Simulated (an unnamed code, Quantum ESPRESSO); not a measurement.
# The work function of Sr(111), 5 layers, one monolayer of Na on fcc sites, level by level, part 2 of 5

Aim: the work function of each face of Sr(111), 5 layers, one monolayer of Na on fcc sites, and how it moves with functional, pseudopotentials and boundary condition.

Quantum ESPRESSO 7.5; plane-wave DFT, PBE, GBRV ultrasoft pseudopotentials; geometry and cross-check by the unnamed code with PAW datasets.

So far. Step 2 (Relaxation with the unnamed code): The relaxation lowers the energy by 18 meV an atom. Held were the atoms numbered 1, 2 and 3; the forces quoted are those on the free ones.

**3. SCF with pw.x**

A dipole correction (tefield, dipfield, eamp = 0) lets each face keep its own vacuum level; its ramp sits in the vacuum at emaxpos, and symmetry is switched off.

Level of this step: plane-wave DFT, PBE, GBRV ultrasoft pseudopotentials (Quantum ESPRESSO 7.5).

Contents of scf.in:

```
&control
  prefix = 'scf'
  outdir = './out'
  pseudo_dir = './pseudo'
  calculation = 'scf'
  tprnfor = .true.
  tefield = .true.
  dipfield = .true.
/
&system
  ibrav = 0
  nat = 6
  ntyp = 2
  ecutwfc = 40
  ecutrho = 200
  occupations = 'smearing'
  smearing = 'mv'
  degauss = 0.02
  edir = 3
  emaxpos = 0.97
  eopreg = 0.04
  eamp = 0.0
/
&electrons
  conv_thr = 1e-07
  mixing_beta = 0.4
  electron_maxstep = 120
  mixing_mode = 'local-TF'
/
ATOMIC_SPECIES
  Sr  87.6200  sr_pbe_v1.uspp.F.UPF
  Na  22.9898  na_pbe_v1.5.uspp.F.UPF
CELL_PARAMETERS angstrom
  4.29920922958954 0.00000000000000 0.00000000000000
  2.14960461479477 3.72322440900906 0.00000000000000
  0.00000000000000 0.00000000000000 33.04115854670000
ATOMIC_POSITIONS crystal
  Sr  0.666666666667 0.666666666667 0.251201845400
  Sr  0.000000000000 0.000000000000 0.357441753100
  Sr  0.333333333333 0.333333333333 0.463681660900
  Sr  0.666666666667 0.666666666667 0.568798051743
  Sr  0.000000000000 -0.000000000000 0.674354000753
  Na  0.333333333333 0.333333333333 0.769181121686
K_POINTS automatic
  6 6 1 0 0 0
```

The run is started by

```sh
OMP_NUM_THREADS=1 mpirun -n 4 pw.x -nk 2 -in scf.in > scf.out
```

The log of the run:

```text
Program PWSCF v.7.5 starts
[citation notice left out]

     Parallel version (MPI & OpenMP), running on       4 processor cores
     Number of MPI processes:                 4
     Threads/MPI process:                     1

     MPI processes distributed on     1 nodes
[...]
Current dimensions of program PWSCF are:
     Max number of different atomic species (ntypx) = 10
     Max number of k-points (npk) =  40000
     Max angular momentum in pseudopotentials (lmaxx) =  4
     Presently no symmetry can be used with electric field

     K-points division:     npool     =       2
     R & G space division:  proc/nbgrp/npool/nimage =       2
     Subspace diagonalization in iterative solution of the eigenvalue problem:
     a serial algorithm will be used

     Parallelization info
     --------------------
     sticks:   dense  smooth     PW     G-vecs:    dense   smooth      PW
     Min         456     366    105                85298    61024   10099
     Max         457     367    106                85323    61039   10122
     Sum         913     733    211               170621   122063   20221

     Using Slab Decomposition

     bravais-lattice index     =            0
     lattice parameter (alat)  =       8.1243  a.u.
     unit-cell volume          =    3569.1078 (a.u.)^3
     number of atoms/cell      =            6
     number of atomic types    =            2
     number of electrons       =        59.00
     number of Kohn-Sham states=           36
     kinetic-energy cutoff     =      40.0000  Ry
     charge density cutoff     =     200.0000  Ry
     scf convergence threshold =      1.0E-07
     mixing beta               =       0.4000
     number of iterations used =            8  local-TF  mixing
     Exchange-correlation=  SLA  PW   PBX  PBC
                           (   1   4   3   4   0   0   0)

     celldm(1)=   8.124328  celldm(2)=   0.000000  celldm(3)=   0.000000
     celldm(4)=   0.000000  celldm(5)=   0.000000  celldm(6)=   0.000000

     crystal axes: (cart. coord. in units of alat)
               a(1) = (   1.000000   0.000000   0.000000 )
               a(2) = (   0.500000   0.866025   0.000000 )
               a(3) = (   0.000000   0.000000   7.685404 )

     reciprocal axes: (cart. coord. in units 2 pi/alat)
               b(1) = (  1.000000 -0.577350  0.000000 )
               b(2) = (  0.000000  1.154701  0.000000 )
               b(3) = (  0.000000  0.000000  0.130117 )

     PseudoPot. # 1 for Sr read from file:
     ./pseudo/sr_pbe_v1.uspp.F.UPF
     Pseudo is Ultrasoft + core correction, Zval = 10.0
     Generated by new atomic code, or converted to UPF format
     Using radial grid of  883 points,  6 beta functions with:
                l(1) =   0
                l(2) =   0
                l(3) =   1
                l(4) =   1
                l(5) =   2
                l(6) =   2
     Q(r) pseudized with  6 coefficients,  rinner =    1.400   1.400   1.400
                                                       1.400   1.400

     PseudoPot. # 2 for Na read from file:
     ./pseudo/na_pbe_v1.5.uspp.F.UPF
     Pseudo is Ultrasoft, Zval =  9.0
     Generated by new atomic code, or converted to UPF format
     Using radial grid of  819 points,  5 beta functions with:
                l(1) =   0
                l(2) =   0
                l(3) =   1
                l(4) =   1
                l(5) =   2
     Q(r) pseudized with  8 coefficients,  rinner =    1.250   1.250   1.250
                                                       1.250   1.250

     atomic species   valence    mass     pseudopotential
     Sr               10.00    87.62000     Sr( 1.00)
     Na                9.00    22.98980     Na( 1.00)

     No symmetry found

   Cartesian axes

     site n.     atom                  positions (alat units)
         1        Sr     tau(   1) = (   1.0000000   0.5773503   1.9305876  )
         2        Sr     tau(   2) = (   0.0000000   0.0000000   2.7470842  )
         3        Sr     tau(   3) = (   0.5000000   0.2886751   3.5635808  )
         4        Sr     tau(   4) = (   1.0000000   0.5773503   4.3714427  )
         5        Sr     tau(   5) = (   0.0000000   0.0000000   5.1826827  )
         6        Na     tau(   6) = (   0.5000000   0.2886751   5.9114674  )

     number of k points=    20  Marzari-Vanderbilt smearing, width (Ry)=  0.0200
                       cart. coord. in units 2pi/alat
        k(    1) = (   0.0000000   0.0000000   0.0000000), wk =   0.0555556
        k(    2) = (   0.0000000   0.1924501   0.0000000), wk =   0.1111111
        k(    3) = (   0.0000000   0.3849002   0.0000000), wk =   0.1111111
        k(    4) = (   0.0000000  -0.5773503   0.0000000), wk =   0.0555556
        k(    5) = (   0.1666667  -0.0962250   0.0000000), wk =   0.1111111
        k(    6) = (   0.1666667   0.0962250   0.0000000), wk =   0.1111111
        k(    7) = (   0.1666667   0.2886751   0.0000000), wk =   0.1111111
        k(    8) = (   0.1666667  -0.6735753   0.0000000), wk =   0.1111111
        k(    9) = (   0.1666667  -0.4811252   0.0000000), wk =   0.1111111
        k(   10) = (   0.1666667  -0.2886751   0.0000000), wk =   0.1111111
[...]
k(   20) = (  -0.5000000  -0.2886751   0.0000000), wk =   0.0555556

     Dense  grid:   170621 G-vectors     FFT dimensions: (  40,  40, 288)

     Smooth grid:   122063 G-vectors     FFT dimensions: (  36,  36, 256)

     Initial potential from superposition of free atoms

     starting charge      58.8254, renormalised to      59.0000

     negative rho (up, down):  3.199E-01 0.000E+00

     Adding external electric field

     Computed dipole along edir(3) :
        Dipole               -0.3898 Ry au,         -0.9908 Debye
        Dipole field         -0.0014 Ry au,

        Potential amp.        0.1645 Ry
        Total length         59.9412 bohr

     Starting wfcs are   70 randomized atomic wfcs

     Self-consistent Calculation

     iteration #  1     ecut=    40.00 Ry     beta= 0.40
     Davidson diagonalization with overlap
     ethr =  1.00E-02,  avg # of iterations =  2.0

     negative rho (up, down):  3.212E-01 0.000E+00

     Adding external electric field

     Computed dipole along edir(3) :
        Dipole               -0.3417 Ry au,         -0.8686 Debye
        Dipole field         -0.0012 Ry au,

[...]
Dipole                0.0132 Ry au,          0.0335 Debye
[...]
total energy              =    -446.02892886 Ry
     estimated scf accuracy    <       0.00012787 Ry

     iteration # 16     ecut=    40.00 Ry     beta= 0.40
[...]
negative rho (up, down):  3.328E-01 0.000E+00

[...]
Dipole                0.0139 Ry au,          0.0353 Debye
[...]
total energy              =    -446.02895811 Ry
     estimated scf accuracy    <       0.00004724 Ry

     iteration # 17     ecut=    40.00 Ry     beta= 0.40
[...]
negative rho (up, down):  3.328E-01 0.000E+00

[...]
Dipole                0.0115 Ry au,          0.0293 Debye
[...]
total energy              =    -446.02897749 Ry
     estimated scf accuracy    <       0.00019723 Ry

     iteration # 18     ecut=    40.00 Ry     beta= 0.40
[...]
negative rho (up, down):  3.328E-01 0.000E+00

[...]
Dipole                0.0126 Ry au,          0.0320 Debye
[...]
total energy              =    -446.02898350 Ry
     estimated scf accuracy    <       0.00012157 Ry

     iteration # 19     ecut=    40.00 Ry     beta= 0.40
[...]
negative rho (up, down):  3.328E-01 0.000E+00

[...]
Dipole                0.0128 Ry au,          0.0327 Debye
[...]
total energy              =    -446.02898808 Ry
     estimated scf accuracy    <       0.00000588 Ry

     iteration # 20     ecut=    40.00 Ry     beta= 0.40
[...]
negative rho (up, down):  3.328E-01 0.000E+00

[...]
Dipole                0.0128 Ry au,          0.0325 Debye
[...]
total energy              =    -446.02898839 Ry
     estimated scf accuracy    <       0.00006173 Ry

     iteration # 21     ecut=    40.00 Ry     beta= 0.40
[...]
negative rho (up, down):  3.328E-01 0.000E+00

[...]
Dipole                0.0128 Ry au,          0.0325 Debye
[...]
total energy              =    -446.02898909 Ry
     estimated scf accuracy    <       0.00000406 Ry

     iteration # 22     ecut=    40.00 Ry     beta= 0.40
[...]
negative rho (up, down):  3.328E-01 0.000E+00

[...]
Dipole                0.0129 Ry au,          0.0329 Debye
[...]
total energy              =    -446.02898913 Ry
     estimated scf accuracy    <       0.00000017 Ry

     iteration # 23     ecut=    40.00 Ry     beta= 0.40
[...]
negative rho (up, down):  3.328E-01 0.000E+00

[...]
Dipole                0.0147 Ry au,          0.0373 Debye
[...]
End of self-consistent calculation

          k = 0.0000 0.0000 0.0000 ( 15239 PWs)   bands (ev):

   -51.4514 -35.2061 -34.9424 -34.8501 -34.8419 -34.8287 -23.3842 -23.3597
   -23.3597 -17.2444 -17.0819 -17.0819 -16.9491 -16.8915 -16.8524 -16.8524
   -16.8219 -16.7643 -16.7643 -16.7597 -16.7531 -16.7531 -16.7402 -16.7402
    -1.7498  -1.4682  -1.0134  -0.4329   0.1817   0.7432   1.9027   2.2765
     2.6285   2.9968   3.4450   3.9219

          k = 0.0000 0.1925 0.0000 ( 15200 PWs)   bands (ev):

   -51.4513 -35.2041 -34.9403 -34.8478 -34.8399 -34.8268 -23.3840 -23.3610
   -23.3600 -17.2391 -17.1167 -17.0901 -16.9408 -16.8909 -16.8813 -16.8608
   -16.8272 -16.7955 -16.7881 -16.7741 -16.7709 -16.7612 -16.7581 -16.7471
    -1.3704  -1.0981  -0.6573  -0.0934   0.5102   1.0723   1.9508   2.3572
     2.6990   3.0034   3.2883   3.3671

          k = 0.0000 0.3849 0.0000 ( 15274 PWs)   bands (ev):

   -51.4513 -35.2000 -34.9361 -34.8431 -34.8359 -34.8231 -23.3837 -23.3637
   -23.3607 -17.2287 -17.1849 -17.1066 -16.9594 -16.9268 -16.8812 -16.8777
   -16.8759 -16.8525 -16.8275 -16.7982 -16.7932 -16.7774 -16.7685 -16.7611
    -0.3557  -0.1215   0.2583   0.7368   1.2441   1.7327   2.1252   2.2951
     2.4208   2.4831   2.6356   2.7094

          k = 0.0000-0.5774 0.0000 ( 15266 PWs)   bands (ev):

   -51.4512 -35.1979 -34.9341 -34.8407 -34.8339 -34.8212 -23.3835 -23.3651
   -23.3610 -17.2236 -17.2184 -17.1147 -16.9929 -16.9287 -16.9105 -16.8993
   -16.8861 -16.8726 -16.8200 -16.8062 -16.8026 -16.7855 -16.7761 -16.7682
     0.7208   0.8745   1.0487   1.1425   1.1669   1.8096   1.8455   1.9692
     2.1279   2.1644   2.3884   2.7055

          k = 0.1667-0.0962 0.0000 ( 15200 PWs)   bands (ev):

   -51.4513 -35.2041 -34.9403 -34.8478 -34.8399 -34.8268 -23.3840 -23.3610
   -23.3600 -17.2391 -17.1167 -17.0901 -16.9408 -16.8909 -16.8813 -16.8608
   -16.8272 -16.7955 -16.7881 -16.7741 -16.7709 -16.7612 -16.7581 -16.7471
    -1.3704  -1.0981  -0.6573  -0.0934   0.5102   1.0723   1.9508   2.3572
     2.6990   3.0034   3.2883   3.3666

          k = 0.1667 0.0962 0.0000 ( 15200 PWs)   bands (ev):

   -51.4513 -35.2041 -34.9403 -34.8478 -34.8399 -34.8268 -23.3840 -23.3610
   -23.3600 -17.2391 -17.1167 -17.0901 -16.9408 -16.8909 -16.8813 -16.8608
   -16.8272 -16.7955 -16.7881 -16.7741 -16.7709 -16.7612 -16.7581 -16.7471
    -1.3704  -1.0981  -0.6573  -0.0934   0.5102   1.0723   1.9508   2.3572
     2.6990   3.0034   3.2882   3.3666

[...]
the Fermi energy is     1.7838 ev

!    total energy              =    -446.02898916 Ry
     estimated scf accuracy    <       0.00000007 Ry
     smearing contrib. (-TS)   =      -0.00670833 Ry
     internal energy E=F+TS    =    -446.02228083 Ry

     The total energy is F=E-TS. E is the sum of the following terms:
     one-electron contribution =   -1419.76360144 Ry
     hartree contribution      =     708.81203878 Ry
     xc contribution           =    -104.84749994 Ry
     ewald contribution        =     369.77678102 Ry
     electric field correction =       0.00000076 Ry

     convergence has been achieved in  23 iterations

     negative rho (up, down):  3.328E-01 0.000E+00

     Forces acting on atoms (cartesian axes, Ry/au):

     atom    1 type  1   force =    -0.00000054    0.00000046    0.00260190
     atom    2 type  1   force =    -0.00000003   -0.00000002   -0.00153709
     atom    3 type  1   force =    -0.00000008    0.00000005   -0.00124043
     atom    4 type  1   force =    -0.00000001   -0.00000023   -0.00010905
     atom    5 type  1   force =    -0.00000034    0.00000038    0.00020216
     atom    6 type  2   force =     0.00000100   -0.00000064    0.00008251

     Total force =     0.003276     Total SCF correction =     0.000611
     SCF correction compared to forces is large: reduce conv_thr to get better values

[...]
=------------------------------------------------------------------------------=
   JOB DONE.
=------------------------------------------------------------------------------=
[key lines of the parts left out:]
Dipole field          0.0001 Ry au,
```

Read from the output:

| Property | Result |
| --- | --- |
| free energy | -6068.5336 eV |
| Fermi energy | 1.784 eV |
| dipole along the normal | 0.007766 e·Å |

The run needed 23 iterations to bring the estimated error under 1e-07 Ry; the largest force on any atom, held or free, is 0.07 eV/Å.

**4. Potential by pp.x**

plot_num = 11 writes the bare and Hartree potential. It leaves out exchange and correlation, which fade slowly, so it flattens close to the surface.

Contents of pot.in:

```
&inputpp
  prefix = 'scf'
  outdir = './out'
  filplot = 'pot.dat'
  plot_num = 11
/
```

The run is started by

```sh
OMP_NUM_THREADS=1 mpirun -n 4 pp.x -in pot.in > pot.out
```

The log of the run:

```text
[banner, memory and clock lines left out]
Program POST-PROC v.7.5 starts

          URL

     ./out/scf.save/

     IMPORTANT: XC functional enforced from input :
     Exchange-correlation= PBE
                           (   1   4   3   4   0   0   0)
     Any further DFT definition will be discarded
     Please, verify this is what you really want

     negative rho (up, down):  3.328E-01 0.000E+00

     Adding external electric field

     Computed dipole along edir(3) :
        Dipole                0.0147 Ry au,          0.0373 Debye
        Dipole field          0.0001 Ry au,

        Potential amp.       -0.0062 Ry
        Total length         59.9412 bohr

     Calling punch_plot, plot_num =  11

     Adding external electric field

     Computed dipole along edir(3) :
        Dipole                0.0147 Ry au,          0.0373 Debye
        Dipole field          0.0001 Ry au,

        Potential amp.       -0.0062 Ry
        Total length         59.9412 bohr

     Writing data to file  pot.dat
     Message from routine chdens:
     namelist plot not found or invalid, exiting
```

Read from the output:

```
work function of the upper face                                       : 2.589 eV
slope of the potential above                                          : 0.002514 eV/Å
upper vacuum line continued to the top atoms, over the Fermi level    : 2.577 eV
work function of the lower face                                       : 2.677 eV
slope of the potential below                                          : -0.002533 eV/Å
lower vacuum line continued to the bottom atoms, over the Fermi level : 2.662 eV
```

Electrostatic potential energy of an electron, with the sawtooth; zero at the Fermi level. The potential energy, planar mean by z:

```csv
z (Å),"potential energy, planar mean (eV)"
0,2.66
1,2.68
2,2.68
3,2.68
4,2.67
5,2.60
6,2.21
7,0.258
8,-11.8
9,-3.84
10,1.61
11,-2.30
12,-13.4
13,0.397
14,0.954
15,-11.2
16,-4.14
17,1.58
18,-2.46
19,-13.2
20,0.455
21,0.830
22,-12.0
23,-3.69
24,1.71
25,10.2
26,3.64
27,2.00
28,2.48
29,2.57
30,2.59
31,2.59
32,2.59
```

Electrostatic potential energy in the ca plane at fractional y = 0.333, with atoms of Sr and Na within 0.2 Å of it. With pseudopotentials it is smooth inside the atoms' cores, unlike the true potential.

Ten even steps from '0' (-6.5 eV) to '9' (3.7 eV), each cell a mean:
```
67887642123577753112467888888888888888888888
78887641003567653001367888888888888888888888
67887642113577753112467888888888888888888888
35777754345678765434577877667788888888888888
02577776566788877656778764334677888888888888
00267877778899988777887644994367888888888888
00157888888999998888887639999257888888888888
00157888888999998888887639999257888888888888
00267887778899988777887646995367888888888888
01477776667889887666778764443577888888888888
35677764445678765434577877666778888888888888
```
Columns run along c (16.0 Å, from fractional 0.48 to 0.96 of the cell; values clipped at the 3rd and 97th percentile), rows up along a (4.3 Å). Atoms in or near the plane, at fractional coordinates: Na at (0.77, 0.33).

A straight line through the vacuum has a slope of 3 meV/Å; the tail of the density may enter that fit.

**5. Planar and running averages**

A running mean over one period damps the atomic wiggles and leaves the mean of this pseudopotential's potential.

Contents of avg.in:

```
1
pot.dat
1.0
377
3
6.6334860314
```

The run is started by

```sh
OMP_NUM_THREADS=1 average.x < avg.in > avg.out
```

The log of the run:

```text
[banner, memory and clock lines left out]
Program AVERAGE v.7.5 starts

          URL

     Reading header from file  pot.dat
     Reading data from file  pot.dat
     Output written to file avg.dat

[...]
```

Numbers from this step:

```
average.x's running mean inside the slab, on the run's own zero                  : -2.228 eV
mean potential by an exact Fourier window inside the slab, on the run's own zero : -2.228 eV
```

Electrostatic potential energy of an electron, with the sawtooth; zero at the Fermi level; window 3.5103 Å. Table of potential energy by z:

```csv
z (Å),planar mean (eV),running mean (eV)
0,2.66,2.64
1,2.68,2.67
2,2.68,2.68
3,2.68,2.67
4,2.67,2.63
5,2.60,2.40
6,2.21,1.19
7,0.256,-3.01
8,-11.8,-4.22
9,-3.80,-4.14
10,1.61,-4.02
11,-2.32,-4.03
12,-13.5,-4.02
13,0.403,-4.01
14,0.950,-4.00
15,-11.2,-4.02
16,-4.11,-4.05
17,1.59,-4.18
18,-2.47,-4.05
19,-13.2,-4.02
20,0.463,-4.07
21,0.824,-4.10
22,-12.0,-4.08
23,-3.67,-3.95
24,1.72,2.06
25,10.1,5.30
26,3.55,5.64
27,2.01,4.73
28,2.48,2.25
29,2.57,2.53
30,2.59,2.58
31,2.59,2.59
32,2.59,2.62
```

Where the running mean is not flat inside, average.x's window, rounded to the grid, doesn't match the spacings there.

[end of part 2 of 5]

[Logs are printed without paths, hosts, clocks, repeated set-up lines and the standing remarks that a program may print on its own settings, such as how far it seeks lower states.]

[Hosts, paths, dates, database ids (printed as entryN), source tags and the programs' standing remarks are cut or masked in the printed files.]

[Maps of the electrostatic potential energy from the unnamed code leave out the sawtooth potential of an applied field or a dipole correction, so their vacuum need not be flat; planar profiles and work functions include it.]
